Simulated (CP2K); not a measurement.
# Inner-shell spectrum of 4-hydroxypyridine, part 2 of 2

Aim: the absorption lines of gas-phase 4-hydroxypyridine (C K edge), atom by atom, and how they depend on functional, basis and the core-level correction.

CP2K 2026.2; core excitations of 4-hydroxypyridine by linear-response TDDFT with core-valence separation.

So far. Step 2 (Geometry): The optimisation converged. Bond lengths (Å): O1–C2 1.371, C2–C3 1.400, C2–C7 1.400, C3–C4 1.394, C4–N5 1.348, N5–C6 1.344, C6–C7 1.397, O–H 0.974, C–H 1.089 to 1.093.

**4. GW2X correction, C K edge**

Level of this step: core excitations by linear-response TDDFT with core-valence separation, all-electron GAPW, PBEh(45%), GW2X correction of the core level (CP2K).

Changed: GW2X switched on. The orbitals of the earlier run with this functional and basis are copied in, so most of the SCF is skipped.

Contents of run.inp:

```
&GLOBAL
  PROJECT mol
  RUN_TYPE ENERGY
  PRINT_LEVEL LOW
  PREFERRED_DIAG_LIBRARY SCALAPACK
&END GLOBAL
&FORCE_EVAL
  &DFT
    BASIS_SET_FILE_NAME EMSL_BASIS_SETS
    POTENTIAL_FILE_NAME POTENTIAL
    AUTO_BASIS RI_XAS MEDIUM
    CHARGE 0
    &MGRID
      CUTOFF 300
      REL_CUTOFF 50
      NGRIDS 5
    &END MGRID
    &QS
      METHOD GAPW
    &END QS
    &POISSON
      PERIODIC NONE
      PSOLVER WAVELET
    &END POISSON
    &SCF
      SCF_GUESS RESTART
      EPS_SCF 1.0E-07
      MAX_SCF 60
    &END SCF
    &XC
      &XC_FUNCTIONAL
        &HYB_GGA_XC_PBEH
          _BETA 0.45
        &END HYB_GGA_XC_PBEH
      &END XC_FUNCTIONAL
      &HF
        FRACTION 0.45
        &MEMORY
          MAX_MEMORY 4800
        &END MEMORY
      &END HF
    &END XC
    &XAS_TDP
      &DONOR_STATES
        DEFINE_EXCITED BY_INDEX
        ATOM_LIST 2 3 4
        STATE_TYPES 1s 1s 1s
        N_SEARCH 7
        LOCALIZE
      &END DONOR_STATES
      TAMM_DANCOFF T
      N_EXCITED 30
      GRID C 150 200
      &KERNEL
        RI_REGION 3
        &XC_FUNCTIONAL
          &HYB_GGA_XC_PBEH
            _BETA 0.45
          &END HYB_GGA_XC_PBEH
        &END XC_FUNCTIONAL
        &EXACT_EXCHANGE
          FRACTION 0.45
        &END EXACT_EXCHANGE
      &END KERNEL
      &GW2X
      &END GW2X
    &END XAS_TDP
    &LOCALIZE
    &END LOCALIZE
  &END DFT
  &SUBSYS
    &CELL
      ABC 14 14 14
      PERIODIC NONE
    &END CELL
    &TOPOLOGY
      &CENTER_COORDINATES
      &END CENTER_COORDINATES
    &END TOPOLOGY
    &COORD
      O     2.150396   -0.778088   -0.263041
      C     0.864627   -0.327578   -0.112054
      C    -0.180636   -1.233168   -0.326998
      C    -1.487812   -0.776728   -0.164968
      N    -1.822420    0.481263    0.184078
      C    -0.800259    1.331250    0.378559
      C     0.547403    0.987982    0.246377
      H     2.762478   -0.041394   -0.084400
      H     0.032655   -2.262794   -0.610110
      H    -2.322475   -1.464024   -0.325207
      H    -1.072105    2.352386    0.658147
      H     1.328149    1.730893    0.419616
    &END COORD
    &KIND O
      BASIS_SET aug-cc-pVDZ
      POTENTIAL ALL
    &END KIND
    &KIND C
      BASIS_SET aug-cc-pVDZ
      POTENTIAL ALL
    &END KIND
    &KIND N
      BASIS_SET aug-cc-pVDZ
      POTENTIAL ALL
    &END KIND
    &KIND H
      BASIS_SET aug-cc-pVDZ
      POTENTIAL ALL
    &END KIND
  &END SUBSYS
&END FORCE_EVAL
```

Started as:

```
$ OMP_NUM_THREADS=2 cp2k.psmp -i run.inp -o run.out
```

Numbers of over 12 decimals in the logs are rounded to 6 here.

What it wrote:

```text
 [... SCF ...]
 Total energy:                                              -323.203213
 [...]
  # Start of calculations for donor state of type 1s for atom   3 of kind C
    The following localized MO(s) have been associated with the donor state(s)
    based on the overlap with the components of a minimal STO basis:
                                             Spin   MO index     overlap(sum)
                                                1          7          0.98110
    The next best overlap for spin 1 is 0.00000 for MO with index    1
    Mulliken population analysis retricted to the associated MO(s) yields:
                                                  Spin  MO index     charge
                                                     1         7      0.980
    - GW2X correction for donor MO with spin  1 and MO index    7:
                             iteration                convergence (eV)
                                     1                       11.212131
                                     2                        2.118344
                                     3                        0.029227
                                     4                        0.000005
      Final GW2X shift for this donor MO (eV):   5.745863
    Calculations done:
    First singlet XAS excitation energy (eV):                287.315328
    Ionization potentials for XPS (GW2X):                    292.007521
  # Start of calculations for donor state of type 1s for atom   4 of kind C
    The following localized MO(s) have been associated with the donor state(s)
    based on the overlap with the components of a minimal STO basis:
                                             Spin   MO index     overlap(sum)
                                                1          5          0.98545
    The next best overlap for spin 1 is 0.00000 for MO with index    1
    Mulliken population analysis retricted to the associated MO(s) yields:
                                                  Spin  MO index     charge
                                                     1         5      0.985
    - GW2X correction for donor MO with spin  1 and MO index    5:
                             iteration                convergence (eV)
[...]
Final GW2X shift for this donor MO (eV):   5.805745
    Calculations done:
    First singlet XAS excitation energy (eV):                287.544917
    Ionization potentials for XPS (GW2X):                    292.928284
  # Computing the RI 3-center Exchange integrals for batch    2(/   2) of 1 atoms of kind: C
  # Start of calculations for donor state of type 1s for atom   2 of kind C
    The following localized MO(s) have been associated with the donor state(s)
    based on the overlap with the components of a minimal STO basis:
                                             Spin   MO index     overlap(sum)
                                                1          3          0.98497
    The next best overlap for spin 1 is 0.00000 for MO with index    1
    Mulliken population analysis retricted to the associated MO(s) yields:
                                                  Spin  MO index     charge
                                                     1         3      0.984
    - GW2X correction for donor MO with spin  1 and MO index    3:
                             iteration                convergence (eV)
[...]
3                        0.026657
                                     4                        0.000004
      Final GW2X shift for this donor MO (eV):   5.768063
    Calculations done:
    First singlet XAS excitation energy (eV):                288.787585
    Ionization potentials for XPS (GW2X):                    294.221806
  !===========================================================================!
  !     End of TDDFPT driven X-rays absorption spectroscopy calculations      !
  !===========================================================================!
 ENERGY| Total FORCE_EVAL ( QS ) energy [hartree]           -321.583239
```

Wall time 46 s (2 threads of Arm Neoverse V1, shared host); peak memory 2.6 GiB; 80 s of CPU time.

The closing ENERGY line (-321.583 Ha) differs from the SCF total energy (-323.203 Ha); it is printed after the GW2X step and isn't used here.

Against PBEh(45%) in aug-cc-pVDZ, the leading lines move by +5.77 eV (C2, to 288.79), +5.74 eV (C3, to 287.31) and +5.81 eV (C4, to 287.55).

```
atom  GW2X shift (eV)  core ionisation energy (eV)  leading line (eV)  term value (eV)
  C2             5.77                       294.22             288.79             5.43
  C3             5.75                       292.01             287.31             4.70
  C4             5.81                       292.93             287.55             5.38
```

**5. Another basis, C K edge**

Changed: basis from aug-cc-pVDZ to 6-311G**.

Contents of run.inp:

```
&GLOBAL
  PROJECT mol
  RUN_TYPE ENERGY
  PRINT_LEVEL LOW
  PREFERRED_DIAG_LIBRARY SCALAPACK
&END GLOBAL
&FORCE_EVAL
  &DFT
    BASIS_SET_FILE_NAME EMSL_BASIS_SETS
    POTENTIAL_FILE_NAME POTENTIAL
    AUTO_BASIS RI_XAS MEDIUM
    CHARGE 0
    &MGRID
      CUTOFF 300
      REL_CUTOFF 50
      NGRIDS 5
    &END MGRID
    &QS
      METHOD GAPW
    &END QS
    &POISSON
      PERIODIC NONE
      PSOLVER WAVELET
    &END POISSON
    &SCF
      SCF_GUESS ATOMIC
      EPS_SCF 1.0E-07
      MAX_SCF 60
    &END SCF
    &XC
      &XC_FUNCTIONAL
        &HYB_GGA_XC_PBEH
          _BETA 0.45
        &END HYB_GGA_XC_PBEH
      &END XC_FUNCTIONAL
      &HF
        FRACTION 0.45
        &MEMORY
          MAX_MEMORY 4800
        &END MEMORY
      &END HF
    &END XC
    &XAS_TDP
      &DONOR_STATES
        DEFINE_EXCITED BY_INDEX
        ATOM_LIST 2 3 4
        STATE_TYPES 1s 1s 1s
        N_SEARCH 7
        LOCALIZE
      &END DONOR_STATES
      TAMM_DANCOFF T
      N_EXCITED 30
      GRID C 150 200
      &KERNEL
        RI_REGION 3
        &XC_FUNCTIONAL
          &HYB_GGA_XC_PBEH
            _BETA 0.45
          &END HYB_GGA_XC_PBEH
        &END XC_FUNCTIONAL
        &EXACT_EXCHANGE
          FRACTION 0.45
        &END EXACT_EXCHANGE
      &END KERNEL
    &END XAS_TDP
    &LOCALIZE
    &END LOCALIZE
  &END DFT
  &SUBSYS
    &CELL
      ABC 14 14 14
      PERIODIC NONE
    &END CELL
    &TOPOLOGY
      &CENTER_COORDINATES
      &END CENTER_COORDINATES
    &END TOPOLOGY
    &COORD
      O     2.150396   -0.778088   -0.263041
      C     0.864627   -0.327578   -0.112054
      C    -0.180636   -1.233168   -0.326998
      C    -1.487812   -0.776728   -0.164968
      N    -1.822420    0.481263    0.184078
      C    -0.800259    1.331250    0.378559
      C     0.547403    0.987982    0.246377
      H     2.762478   -0.041394   -0.084400
      H     0.032655   -2.262794   -0.610110
      H    -2.322475   -1.464024   -0.325207
      H    -1.072105    2.352386    0.658147
      H     1.328149    1.730893    0.419616
    &END COORD
    &KIND O
      BASIS_SET 6-311G**
      POTENTIAL ALL
    &END KIND
    &KIND C
      BASIS_SET 6-311G**
      POTENTIAL ALL
    &END KIND
    &KIND N
      BASIS_SET 6-311G**
      POTENTIAL ALL
    &END KIND
    &KIND H
      BASIS_SET 6-311G**
      POTENTIAL ALL
    &END KIND
  &END SUBSYS
&END FORCE_EVAL
```

What it wrote:

```text
 [... SCF ...]
 Total energy:                                              -323.230611
 [...]
  # Start of calculations for donor state of type 1s for atom   3 of kind C
    The following localized MO(s) have been associated with the donor state(s)
    based on the overlap with the components of a minimal STO basis:
                                             Spin   MO index     overlap(sum)
                                                1          7          0.99912
[...]
Mulliken population analysis retricted to the associated MO(s) yields:
                                                  Spin  MO index     charge
                                                     1         3      1.000
    Calculations done:
    First singlet XAS excitation energy (eV):                282.817669
  !===========================================================================!
  !     End of TDDFPT driven X-rays absorption spectroscopy calculations      !
  !===========================================================================!
 ENERGY| Total FORCE_EVAL ( QS ) energy [hartree]           -323.230611
```

Wall time 64 s (2 threads); peak memory 1.8 GiB.

Against PBEh(45%) in aug-cc-pVDZ, the leading lines move by -0.20 eV (C2, to 282.82), -0.26 eV (C3, to 281.31) and -0.27 eV (C4, to 281.47); the strength of C2's goes from 0.0647 to 0.0675. The next line of C2 over the strength cut lies 3.84 eV higher, against 3.26.

```
                     atom  energy (eV)  states  strength, one atom
 C2 (bonded to 2 C and O)       282.82       1              0.0675
                                286.66       1              0.0186
                                287.43       1              0.0109
                                289.70       1              0.0115
 C3 (bonded to 2 C and H)       281.31       1              0.0483
                                284.80       1              0.0225
                                286.65       1              0.0048
                                287.54       1              0.0111
C4 (bonded to C, N and H)       281.47       1              0.0599
                                285.74       1              0.0234
                                287.71       1              0.0047
                                288.59       1              0.0072
```

**6. Full TDDFT, C K edge**

Changed: the Tamm–Dancoff approximation dropped. The orbitals of the earlier run with this functional and basis are copied in, so most of the SCF is skipped.

Contents of run.inp:

```
&GLOBAL
  PROJECT mol
  RUN_TYPE ENERGY
  PRINT_LEVEL LOW
  PREFERRED_DIAG_LIBRARY SCALAPACK
&END GLOBAL
&FORCE_EVAL
  &DFT
    BASIS_SET_FILE_NAME EMSL_BASIS_SETS
    POTENTIAL_FILE_NAME POTENTIAL
    AUTO_BASIS RI_XAS MEDIUM
    CHARGE 0
    &MGRID
      CUTOFF 300
      REL_CUTOFF 50
      NGRIDS 5
    &END MGRID
    &QS
      METHOD GAPW
    &END QS
    &POISSON
      PERIODIC NONE
      PSOLVER WAVELET
    &END POISSON
    &SCF
      SCF_GUESS RESTART
      EPS_SCF 1.0E-07
      MAX_SCF 60
    &END SCF
    &XC
      &XC_FUNCTIONAL
        &HYB_GGA_XC_PBEH
          _BETA 0.45
        &END HYB_GGA_XC_PBEH
      &END XC_FUNCTIONAL
      &HF
        FRACTION 0.45
        &MEMORY
          MAX_MEMORY 4800
        &END MEMORY
      &END HF
    &END XC
    &XAS_TDP
      &DONOR_STATES
        DEFINE_EXCITED BY_INDEX
        ATOM_LIST 2 3 4
        STATE_TYPES 1s 1s 1s
        N_SEARCH 7
        LOCALIZE
      &END DONOR_STATES
      TAMM_DANCOFF F
      N_EXCITED 30
      GRID C 150 200
      &KERNEL
        RI_REGION 3
        &XC_FUNCTIONAL
          &HYB_GGA_XC_PBEH
            _BETA 0.45
          &END HYB_GGA_XC_PBEH
        &END XC_FUNCTIONAL
        &EXACT_EXCHANGE
          FRACTION 0.45
        &END EXACT_EXCHANGE
      &END KERNEL
    &END XAS_TDP
    &LOCALIZE
    &END LOCALIZE
  &END DFT
  &SUBSYS
    &CELL
      ABC 14 14 14
      PERIODIC NONE
    &END CELL
    &TOPOLOGY
      &CENTER_COORDINATES
      &END CENTER_COORDINATES
    &END TOPOLOGY
    &COORD
      O     2.150396   -0.778088   -0.263041
      C     0.864627   -0.327578   -0.112054
      C    -0.180636   -1.233168   -0.326998
      C    -1.487812   -0.776728   -0.164968
      N    -1.822420    0.481263    0.184078
      C    -0.800259    1.331250    0.378559
      C     0.547403    0.987982    0.246377
      H     2.762478   -0.041394   -0.084400
      H     0.032655   -2.262794   -0.610110
      H    -2.322475   -1.464024   -0.325207
      H    -1.072105    2.352386    0.658147
      H     1.328149    1.730893    0.419616
    &END COORD
    &KIND O
      BASIS_SET aug-cc-pVDZ
      POTENTIAL ALL
    &END KIND
    &KIND C
      BASIS_SET aug-cc-pVDZ
      POTENTIAL ALL
    &END KIND
    &KIND N
      BASIS_SET aug-cc-pVDZ
      POTENTIAL ALL
    &END KIND
    &KIND H
      BASIS_SET aug-cc-pVDZ
      POTENTIAL ALL
    &END KIND
  &END SUBSYS
&END FORCE_EVAL
```

What it wrote:

```text
 [... SCF ...]
 Total energy:                                              -323.203213
 [...]
  # Start of calculations for donor state of type 1s for atom   3 of kind C
    The following localized MO(s) have been associated with the donor state(s)
    based on the overlap with the components of a minimal STO basis:
                                             Spin   MO index     overlap(sum)
                                                1          7          0.98110
[...]
Mulliken population analysis retricted to the associated MO(s) yields:
                                                  Spin  MO index     charge
                                                     1         3      0.984
    Calculations done:
    First singlet XAS excitation energy (eV):                283.018462
  !===========================================================================!
  !     End of TDDFPT driven X-rays absorption spectroscopy calculations      !
  !===========================================================================!
 ENERGY| Total FORCE_EVAL ( QS ) energy [hartree]           -323.203213
```

Elapsed: 42 s, on 2 threads; peak memory 2.5 GiB.

Against PBEh(45%) in aug-cc-pVDZ, the leading lines stay where they were.

**7. The C K edge level by level**

```
           level  exact exchange (%)  C2 (eV)  C3 (eV)  C4 (eV)
       PBEh(45%)                  45   283.02   281.57   281.74
PBEh(45%) + GW2X                  45   288.79   287.31   287.55
```

Leading lines.

**8. Outcome**

| Quantity | Value |
| --- | --- |
| C 1s ionisation energy, PBEh(45%) + GW2X | C2 294.22, C3 292.01 and C4 292.93 eV |
| C K edge, leading lines, PBEh(45%) + GW2X | C2 288.79 eV, C3 287.31 eV and C4 287.55 eV |

What this shows: At PBEh(45%) + GW2X the leading lines run from C3 (bonded to 2 C and H) to C2 (bonded to 2 C and O) over 1.48 eV. Lines are vertical, at one geometry, with no vibrational structure. GW2X ionisation energies and lines can be off by 1 to 2 eV either way, and a good line position may hide errors that cancel. Atoms with the same bonds but other surroundings in this conformer are left out. These values hold no scalar relativity, about 0.1 eV for C 1s. Rydberg lines, and the discretised continuum above threshold, depend on the basis and the box.

[Banner, clock and machine lines of the logs are left out without a mark of their own.]

[Logs are printed without paths, hosts, clocks, repeated set-up lines and the standing remarks that a program may print on its own settings, such as how far it seeks lower states.]

[Hosts, paths, dates, database ids (printed as entryN), source tags and the programs' standing remarks are cut or masked in the printed files.]
